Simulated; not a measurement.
**The honeycomb AlP monolayer under a gate**

How does the honeycomb AlP monolayer take up charge from its gate?

Main program and level: unnamed code; plane-wave DFT, PBE-D3(BJ), built-in PAW.

**1. Starting point**

The cell holds 2 atoms: 1 P and 1 Al. Cell: a = 3.940 Å, b = 3.940 Å, c = 31.600 Å, α = 90.0°, β = 90.0°, γ = 120.0°. Vacuum lies along c.

**2. Relaxation**

The starting cell is a guess, so the in-plane lattice and the atoms are relaxed first, with the slab cut off from its images along the normal.

Contents of input.yaml:

```yaml
crystal:
  lattice:
    - [3.94, 0.0, 0.0]
    - [-1.97, 3.4121400909, 0.0]
    - [0.0, 0.0, 31.5999999996]
  atoms:
    - { symbol: P, position: [0.6666666667, 0.3333333333, 0.4952531646] }
    - { symbol: Al, position: [0.3333333333, 0.6666666667, 0.5047468354] }
  periodic: [true, true, false]
kpoints:
  mp_grid: { grid: [12, 12, 1] }
hamiltonian:
  xc: pbe
  dispersion: d3bj
scf:
  occupations: { method: fermi_dirac, width: 0.05 }
  convergence: { dr2_threshold: 1.0e-09 }
relax:
  f_tol: 0.004
  max_steps: 90
  cell: {}
output:
  write_potential: true
  write_density: true
  volumetric_format: npy
```

The run is started by

```
> dft run input.yaml --threads 4 --pin off --max-ram 8192MiB --backend cpu --events-out ev --progress --plain --runs-dir out
```

Numbers of over 12 decimals in the logs are rounded to 6 here.

Log:

```text
Warning: relax.cell: scf.convergence.dr2_threshold = 1e-9 eV is looser than the 1.88519181925e-10 eV advised for a relaxation that steers and ends on the stress (1e-10 eV for each atom of the cell: 2, times the square of relax.cell.stress_2d_tol = 0.05 N/m over 10.3 Å (the atoms' height at the walk's start and 5 Å past either face), 4.854e-2 GPa, over a crystal's default 0.05). What an SCF threshold leaves in a stress goes as its square root, and in the free energy as the threshold itself, and one threshold admits the most on a small cell: [figures from the program's tests cut] Set scf.convergence.dr2_threshold to 1.88519181925e-10 eV or tighter. [rest of the remark cut]
Engine: dft, aarch64-unknown-linux-gnu
Pseudopotentials: kind: paw
Pseudopotential: P, paw, valence charge 5, recommended cutoff 420 eV (normal), P.paw
Pseudopotential: Al, paw, valence charge 3, recommended cutoff 420 eV (normal), Al.paw
Functional definition: PBE
  parameter kappa = 0.804
  parameter beta = 0.066725
  exchange = pbe_x(kappa = kappa, mu = beta*pi^2/3)
  correlation = pbe_c(beta = beta)
Crystal: 2 atoms, lattice volume = 424.825 Å³
Basis set: ecut = 420 eV, 8385 PW (Γ), exchange–correlation on 54×54×432 points (8 copies of the dense FFT grid, shifted against one another)
Bands: 8, of which v1, the nominal top of the filled ones, is band 4 counted from 1 (3 counted from 0)
Symmetry: 6 space group operations
Space group: P3m1 (ITA 156), of the structure as read, at distance tolerance 7.5e-5 Å
k-points: 19 of 144 (time reversal used)
Non-local potential: P, projectors of the file, l = 0: 2, l = 1: 2, l = 2: 2
Non-local potential: Al, projectors of the file, l = 0: 2, l = 1: 2, l = 2: 1
PAW form: soft (Blöchl's): semilocal exchange-correlation on the pseudo side does not see the compensation charge
PAW one-centre angular grid: P, 110 points (default); XC on 64 Gauss nodes
PAW one-centre angular grid: Al, 110 points (default); XC on 64 Gauss nodes
Initial density: superposition of atomic densities (neutral atoms: chi_scale 0, normalization atom), corrected by the library's trained network
Initial wavefunctions: pseudopotential atomic-orbital guess
Functional: x = pbe(κ = 0.804, μ = 0.219515), c = pbe(β = 0.066725)
SCF iter   1: F=—  HF=-1293.630516 eV  |F-HF|=—  |Δ(HF+E_count)|=         —  Δρ=1.30e-3  dr2=1.49e-2  ethr=1.77e-3  ⟨swp⟩=10.7  Hψ=2020  notcnv=0
preconditioner: auto → none  [insulator: Δε(μ)=2.239 eV  Ē_g=8.689 eV  σ=0.050 eV  W_gap=1.00  n_scr=14 (ndim 8)  ℏωp=5.1 eV  f_vac=0.817  D(μ)=0.00/eV (n_scr^D=0)  ε∞_Penn≈1.3]
SCF iter   2: F=—  HF=-1293.630386 eV  |F-HF|=—  |Δ(HF+E_count)|=   1.30e-4  Δρ=6.03e-4  dr2=5.80e-3  ethr=1.86e-4  ⟨swp⟩=3.5  Hψ=474  notcnv=0
SCF iter   3: F=—  HF=-1293.629889 eV  |F-HF|=—  |Δ(HF+E_count)|=   4.97e-4  Δρ=2.84e-4  dr2=1.48e-3  ethr=7.25e-5  ⟨swp⟩=3.7  Hψ=342  notcnv=0
SCF iter   4: F=—  HF=-1293.629875 eV  |F-HF|=—  |Δ(HF+E_count)|=   1.37e-5  Δρ=1.41e-4  dr2=1.22e-4  ethr=1.85e-5  ⟨swp⟩=2.8  Hψ=268  notcnv=0
SCF iter   5: F=—  HF=-1293.629996 eV  |F-HF|=—  |Δ(HF+E_count)|=   1.21e-4  Δρ=4.41e-5  dr2=1.03e-5  ethr=1.52e-6  ⟨swp⟩=2.9  Hψ=302  notcnv=0
SCF iter   6: F=—  HF=-1293.630040 eV  |F-HF|=—  |Δ(HF+E_count)|=   4.39e-5  Δρ=7.44e-6  dr2=2.54e-7  ethr=1.29e-7  ⟨swp⟩=2.9  Hψ=321  notcnv=0
SCF iter   7: F=—  HF=-1293.630053 eV  |F-HF|=—  |Δ(HF+E_count)|=   1.37e-5  Δρ=1.26e-6  dr2=1.30e-8  ethr=3.18e-9  ⟨swp⟩=3.1  Hψ=294  notcnv=0
SCF iter   8: F=-1293.630053 eV  HF=-1293.630053 eV  |F-HF|=1.31e-10  |Δ(HF+E_count)|=   3.01e-8  Δρ=2.26e-7  dr2=2.85e-10  ethr=1.25e-11  ⟨swp⟩=9.4  Hψ=1099  notcnv=0
SCF 1 converged in 8 iterations: F = -1293.630053 eV  dr2 = 2.85e-10
  greatest PAW one-centre occupation: 0.781 electrons in one spin orbital (limit 2), on the P atom at site 0 (counted from 0), in its partial waves of l = 0
relax step   1: F+E_penalty+E_count = -1293.63005338 eV  Δ(F+E_penalty+E_count) = +0.000e0 eV  max|allowed force component| = 1.421e-1 eV/Å  Δτ_max = 0.0000 Å  P = -0.835 N/m  Ω = 424.825 Å³  fix = [c, alpha, beta]  reactions: c -0.000 N/m  (8 SCF iters, accepted)
Crystal: 2 atoms, lattice volume = 421.810 Å³
Basis set: ecut = 420 eV, 8337 PW (Γ), exchange–correlation on 54×54×432 points (8 copies of the dense FFT grid, shifted against one another)
Initial density: handed on by an earlier stage of this run
Initial wavefunctions: those handed on with the density
iter 1 solved again at ethr=9.02e-6 eV; its pass at ethr=3.10e-3 eV (dr2=7.22e-4 eV) is discarded
SCF iter   1: F=—  HF=-1293.636969 eV  |F-HF|=—  |Δ(HF+E_count)|=         —  Δρ=2.76e-4  dr2=7.47e-4  ethr=9.02e-6  ⟨swp⟩=3.1  Hψ=1718  notcnv=0
preconditioner: auto → none  [insulator: Δε(μ)=2.330 eV  Ē_g=8.783 eV  σ=0.050 eV  W_gap=1.00  n_scr=14 (ndim 8)  ℏωp=5.1 eV  f_vac=0.816  D(μ)=0.00/eV (n_scr^D=0)  ε∞_Penn≈1.3]
SCF iter   2: F=—  HF=-1293.636795 eV  |F-HF|=—  |Δ(HF+E_count)|=   1.74e-4  Δρ=1.19e-4  dr2=2.35e-4  ethr=9.02e-6  ⟨swp⟩=2.4  Hψ=218  notcnv=0
SCF iter   3: F=—  HF=-1293.636764 eV  |F-HF|=—  |Δ(HF+E_count)|=   3.07e-5  Δρ=7.20e-5  dr2=8.72e-5  ethr=2.94e-6  ⟨swp⟩=2.8  Hψ=242  notcnv=0
SCF iter   4: F=—  HF=-1293.636770 eV  |F-HF|=—  |Δ(HF+E_count)|=   5.33e-6  Δρ=3.50e-5  dr2=1.09e-5  ethr=1.09e-6  ⟨swp⟩=2.1  Hψ=206  notcnv=0
SCF iter   5: F=—  HF=-1293.636768 eV  |F-HF|=—  |Δ(HF+E_count)|=   1.74e-6  Δρ=1.03e-5  dr2=6.14e-7  ethr=1.36e-7  ⟨swp⟩=2.5  Hψ=210  notcnv=0
SCF iter   6: F=—  HF=-1293.636781 eV  |F-HF|=—  |Δ(HF+E_count)|=   1.26e-5  Δρ=2.31e-6  dr2=7.45e-8  ethr=7.68e-9  ⟨swp⟩=2.6  Hψ=246  notcnv=0
SCF iter   7: F=—  HF=-1293.636781 eV  |F-HF|=—  |Δ(HF+E_count)|=   4.52e-9  Δρ=5.64e-7  dr2=3.49e-9  ethr=9.31e-10  ⟨swp⟩=2.6  Hψ=229  notcnv=0
SCF iter   8: F=-1293.636781 eV  HF=-1293.636781 eV  |F-HF|=1.65e-10  |Δ(HF+E_count)|=  1.98e-10  Δρ=1.52e-7  dr2=2.06e-10  ethr=1.25e-11  ⟨swp⟩=11.2  Hψ=981  notcnv=0
SCF 2 converged in 8 iterations: F = -1293.636781 eV  dr2 = 2.06e-10
relax step   2: F+E_penalty+E_count = -1293.63678062 eV  Δ(F+E_penalty+E_count) = -6.727e-3 eV  max|allowed force component| = 1.005e-1 eV/Å  Δτ_max = 0.0123 Å  P = -0.402 N/m  Ω = 421.810 Å³  energy of the carried Pulay correction = +5.948e-5 eV  fix = [c, alpha, beta]  reactions: c -0.000 N/m  (8 SCF iters, accepted)
Crystal: 2 atoms, lattice volume = 419.611 Å³
Basis set: ecut = 420 eV, 8277 PW (Γ), exchange–correlation on 54×54×432 points (8 copies of the dense FFT grid, shifted against one another)
iter 1 solved again at ethr=4.57e-5 eV; its pass at ethr=3.10e-3 eV (dr2=3.65e-3 eV) is discarded
SCF iter   1: F=—  HF=-1293.643024 eV  |F-HF|=—  |Δ(HF+E_count)|=         —  Δρ=4.59e-4  dr2=3.77e-3  ethr=4.57e-5  ⟨swp⟩=2.4  Hψ=1763  notcnv=0
preconditioner: auto → none  [insulator: Δε(μ)=2.369 eV  Ē_g=8.846 eV  σ=0.050 eV  W_gap=1.00  n_scr=14 (ndim 8)  ℏωp=5.1 eV  f_vac=0.817  D(μ)=0.00/eV (n_scr^D=0)  ε∞_Penn≈1.3]
SCF iter   2: F=—  HF=-1293.642955 eV  |F-HF|=—  |Δ(HF+E_count)|=   6.84e-5  Δρ=3.39e-4  dr2=3.16e-3  ethr=4.57e-5  ⟨swp⟩=2.9  Hψ=315  notcnv=0
SCF iter   3: F=—  HF=-1293.642325 eV  |F-HF|=—  |Δ(HF+E_count)|=   6.31e-4  Δρ=1.56e-4  dr2=1.39e-4  ethr=3.95e-5  ⟨swp⟩=2.3  Hψ=209  notcnv=0
SCF iter   4: F=—  HF=-1293.642338 eV  |F-HF|=—  |Δ(HF+E_count)|=   1.30e-5  Δρ=5.95e-5  dr2=1.19e-5  ethr=1.74e-6  ⟨swp⟩=2.8  Hψ=259  notcnv=0
SCF iter   5: F=—  HF=-1293.642358 eV  |F-HF|=—  |Δ(HF+E_count)|=   2.03e-5  Δρ=1.03e-5  dr2=3.65e-7  ethr=1.49e-7  ⟨swp⟩=2.8  Hψ=252  notcnv=0
SCF iter   6: F=—  HF=-1293.642370 eV  |F-HF|=—  |Δ(HF+E_count)|=   1.18e-5  Δρ=9.00e-7  dr2=5.52e-9  ethr=4.56e-9  ⟨swp⟩=2.7  Hψ=274  notcnv=0
SCF iter   7: F=-1293.642370 eV  HF=-1293.642370 eV  |F-HF|=1.44e-10  |Δ(HF+E_count)|=   1.37e-9  Δρ=2.33e-7  dr2=1.96e-10  ethr=1.25e-11  ⟨swp⟩=12.4  Hψ=1091  notcnv=0
SCF 3 converged in 7 iterations: F = -1293.642370 eV  dr2 = 1.96e-10
  greatest PAW one-centre occupation: 0.779 electrons in one spin orbital (limit 2), on the P atom at site 0 (counted from 0), in its partial waves of l = 0
relax step   3: F+E_penalty+E_count = -1293.64236966 eV  Δ(F+E_penalty+E_count) = -5.589e-3 eV  max|allowed force component| = 4.004e-2 eV/Å  Δτ_max = 0.0357 Å  P = +0.071 N/m  Ω = 419.611 Å³  energy of the carried Pulay correction = +1.031e-4 eV  fix = [c, alpha, beta]  reactions: c +0.000 N/m  (7 SCF iters, accepted)
[...]
relax step   4: F+E_penalty+E_count = -1293.64543811 eV  Δ(F+E_penalty+E_count) = -3.068e-3 eV  max|allowed force component| = 6.479e-3 eV/Å  Δτ_max = 0.0755 Å  P = -0.059 N/m  Ω = 422.360 Å³  energy of the carried Pulay correction = +4.860e-5 eV  fix = [c, alpha, beta]  reactions: c -0.000 N/m  (8 SCF iters, accepted)
[...]
relax step   5: F+E_penalty+E_count = -1293.64560157 eV  Δ(F+E_penalty+E_count) = -1.635e-4 eV  max|allowed force component| = 2.136e-3 eV/Å  Δτ_max = 0.0165 Å  P = -0.004 N/m  Ω = 422.050 Å³  energy of the carried Pulay correction = +5.473e-5 eV  fix = [c, alpha, beta]  reactions: c -0.000 N/m  (7 SCF iters, accepted)
[...]
relax step   6: F+E_penalty+E_count = -1293.64562137 eV  Δ(F+E_penalty+E_count) = -1.980e-5 eV  max|allowed force component| = 2.277e-4 eV/Å  Δτ_max = 0.0090 Å  P = -0.008 N/m  Ω = 422.097 Å³  energy of the carried Pulay correction = +5.380e-5 eV  fix = [c, alpha, beta]  reactions: c -0.000 N/m  (6 SCF iters, accepted)
Initial wavefunctions: pseudopotential atomic-orbital guess (no wavefunctions were taken with the density)
iter 1 solved again at ethr=8.27e-7 eV; its pass at ethr=3.10e-3 eV (dr2=6.62e-5 eV) is discarded
SCF iter   1: F=—  HF=-1293.645517 eV  |F-HF|=—  |Δ(HF+E_count)|=         —  Δρ=2.06e-6  dr2=6.96e-9  ethr=8.27e-7  ⟨swp⟩=4.7  Hψ=2650  notcnv=0
eigensolver tolerance schedule: the retry pair's looser diagonalisation over-reported the residual by 9507.62 of it (diagonalisation noise at an unbounded share of the residual, at the tolerance the schedule requests for it); recorded, not acted on — ethr = c·dr2/N_el stays at c = 1.0e-1
SCF iter   2: F=—  HF=-1293.645569 eV  |F-HF|=—  |Δ(HF+E_count)|=   5.17e-5  Δρ=1.17e-6  dr2=2.46e-9  ethr=8.70e-11  ⟨swp⟩=5.2  Hψ=436  notcnv=0
SCF iter   3: F=-1293.645569 eV  HF=-1293.645569 eV  |F-HF|=2.87e-9  |Δ(HF+E_count)|=   2.01e-9  Δρ=8.12e-7  dr2=8.92e-10  ethr=1.25e-11  ⟨swp⟩=15.2  Hψ=1352  notcnv=0
SCF 7 converged in 3 iterations: F = -1293.645569 eV  dr2 = 8.92e-10
relax step   7: F+E_penalty+E_count = -1293.64556904 eV  Δ(F+E_penalty+E_count) = +5.233e-5 eV  max|allowed force component| = 2.296e-4 eV/Å  Δτ_max = 0.0000 Å  P = -0.009 N/m  Ω = 422.097 Å³  fix = [c, alpha, beta]  reactions: c -0.000 N/m  stress off target by 8.66e-3 N/m on what of the cell is left free  SCF on the basis re-selected at this cell (its energy is not comparable with the rows above)  (3 SCF iters)
basis re-selected at this cell: Δ(F+E_penalty+E_count) = +5.233e-5 eV, ΔP = -0.001 N/m vs the last step (what re-selecting the basis moved, of the pressure what is left beyond the Pulay correction that the steps carried, after the strain that the cell walked since its last selection, with what the two solves' SCF thresholds leave and, on support functions, any second-order correction that the steps lacked; it is no m [...]
WARN: The output density's exchange-correlation potential varies sharply where the density is thin. Do not read a vacuum level from v_tot or v_xc, or from such a field of the output density. On a cell that repeats whose density bears no net charge and no dipole along the vacuum's axis use v_es (v_loc + v_h of the components); under efield.dipole_correction with no amplitude use v_es + v_field, which holds any externa [...]
SCF converged after 3 iterations
Free energy (F): -1293.645569 eV
Harris-Foulkes:  -1293.645569 eV  (|F-HF|=2.87e-9)
Internal energy: -1293.645569 eV  (E = F + TS)
E sigma→0 (E₀):  -1293.645569 eV
Fermi energy:    -4.184955 eV
--- Per-component energies (eV) ---
  E_band       = -76.350380
  E_kinetic    = 91.708263
  E_local      = -3202.086195  (includes V_loc(G=0)·N_el)
  E_nonlocal   = 44.835233
  E_hartree    = 1544.315249
  E_xc         = -100.116693
  E_vxc        = -88.056763  (∫ρ·V_xc dr)
  E_paw        = -1036.918849  (= ΣΔE_a)
  E_vpaw       = -11.381137  (= ΣTr[D̂ρ^β])
  E_aug_tail   = 0.000001  (compensation charges beyond the density's cutoff)
  E_ewald      = 1364.868377
  E_disp       = -0.250955  (pairwise vdW)
  E_smearing   = -0.000000  (= −TS)
  E_closure    = 0.000000  (closes the sum)
  Σ components = -1293.645569   (vs F -1293.645569, Δ=0.00e0)
--- Forces (eV/Å), atoms counted from 1 ---
  atom   1  P      0.00000000     0.00000000     0.00023098
  atom   2  Al     0.00000000    -0.00000000    -0.00022829
  max |Σ_I F_I| component: 2.69e-6 eV/Å
--- 2D stress c σ (N/m, compression-positive) ---
       -0.008664       0.000000       0.000000
       -0.000000      -0.008664      -0.000000
        0.000000      -0.000000      -0.000000
  P = ½ c Tr σ = -0.0087 N/m
--- Band table (eV; the first three rows and the last of 19) ---
  k-point 0: bands = ["-15.9630", "-7.2551", "-6.2971", "-6.2971", "-2.9667", "-0.9267", "-0.7851", "-0.7851"]
  k-point 1: bands = ["-15.9005", "-7.1863", "-6.7651", "-6.3875", "-2.6051", "-0.9389 (-0.9389°)", "-0.7174", "-0.5413"]
  k-point 2: bands = ["-15.7184", "-7.7339", "-6.9838", "-6.6102", "-2.2179", "-0.9841 (-0.9841°)", "-0.2036", "-0.1071"]
  k-point 18: bands = ["-14.4335", "-10.4152", "-8.8545", "-5.3533", "-2.6876", "0.0493", "0.5619", "0.9798"]
  ° read free of the cell's end (the report's vacuum.weakly_bound_levels)
--- Relaxed structure (6 steps of the walk, 6 accepted, 1 SCFs on fresh bases) ---
  F+E_penalty+E_count = -1293.64556904 eV   max|allowed force component| = 2.296e-4 eV/Å   (the final SCF, on the basis selected at the relaxed cell)
  cell:  # Å, volume = 422.0972 Å³
    - [3.927330, 0.0, 0]
    - [-1.963665, 3.401167, 0]
    - [0, 0, 31.5999999996]
  atoms:
    - { symbol: P, position: [0.666667, 0.333333, 0.499965] }
    - { symbol: Al, position: [0.333333, 0.666667, 0.500035] }
```

It took 13 s on 4 threads of Arm Neoverse V1, shared host; peak memory 0.59 GiB.

Step by step:

| step | energy less that of the first step (eV) | largest force component (eV/Å) | volume (Å³) |
| --- | --- | --- | --- |
| 1 | 0.0000 | 0.1421 | 424.83 |
| 2 | -0.0067 | 0.1005 | 421.81 |
| 3 | -0.0123 | 0.0400 | 419.61 |
| 4 | -0.0154 | 0.0065 | 422.36 |
| 5 | -0.0155 | 0.0021 | 422.05 |
| 6 | -0.0156 | 0.0002 | 422.10 |
| 7* | -0.0155 | 0.0002 | 422.10 |

Relaxation steps marked * repeat the geometry before them on a plane-wave basis chosen anew for their cell, so energy and pressure can jump there.

Forces are held to the 6 operations that the run works with; a distortion that breaks them can't arise in this run.

| cell as run | before | after | change |
| --- | --- | --- | --- |
| a (Å) | 3.940 | 3.927 | -0.3 % |
| b (Å) | 3.940 | 3.927 | -0.3 % |

The atoms that moved most (Å, along periodic axes as changes of fractional coordinates times the final cell, across vacuum about the mean position):

| atom | dx | dy | dz | length |
| --- | --- | --- | --- | --- |
| P1 | 0.000 | 0.000 | 0.149 | 0.149 |
| Al2 | 0.000 | 0.000 | -0.149 | 0.149 |

Final coordinates:

```xyz
2
Lattice="3.9273 0.0000 0.0000 -1.9637 3.4012 0.0000 0.0000 0.0000 31.6000" Properties=species:S:1:pos:R:3
P     1.9637    1.1337   15.7989
Al    0.0000    2.2674   15.8011
```

Numbers from this step:

```yaml
gap_on_the_k_mesh: 2.349 eV
```

The lattice constant a goes from 3.940 to 3.927 Å.

(Part 1 of 3 ends here.)

[Logs are printed without paths, hosts, clocks, repeated set-up lines and the standing remarks that a program may print on its own settings, such as how far it seeks lower states.]

[Hosts, paths, dates, database ids (printed as entryN), source tags and the programs' standing remarks are cut or masked in the printed files.]

[Maps of the electrostatic potential energy from the program leave out the sawtooth potential of an applied field or a dipole correction, so their vacuum need not be flat; planar profiles and work functions include it.]
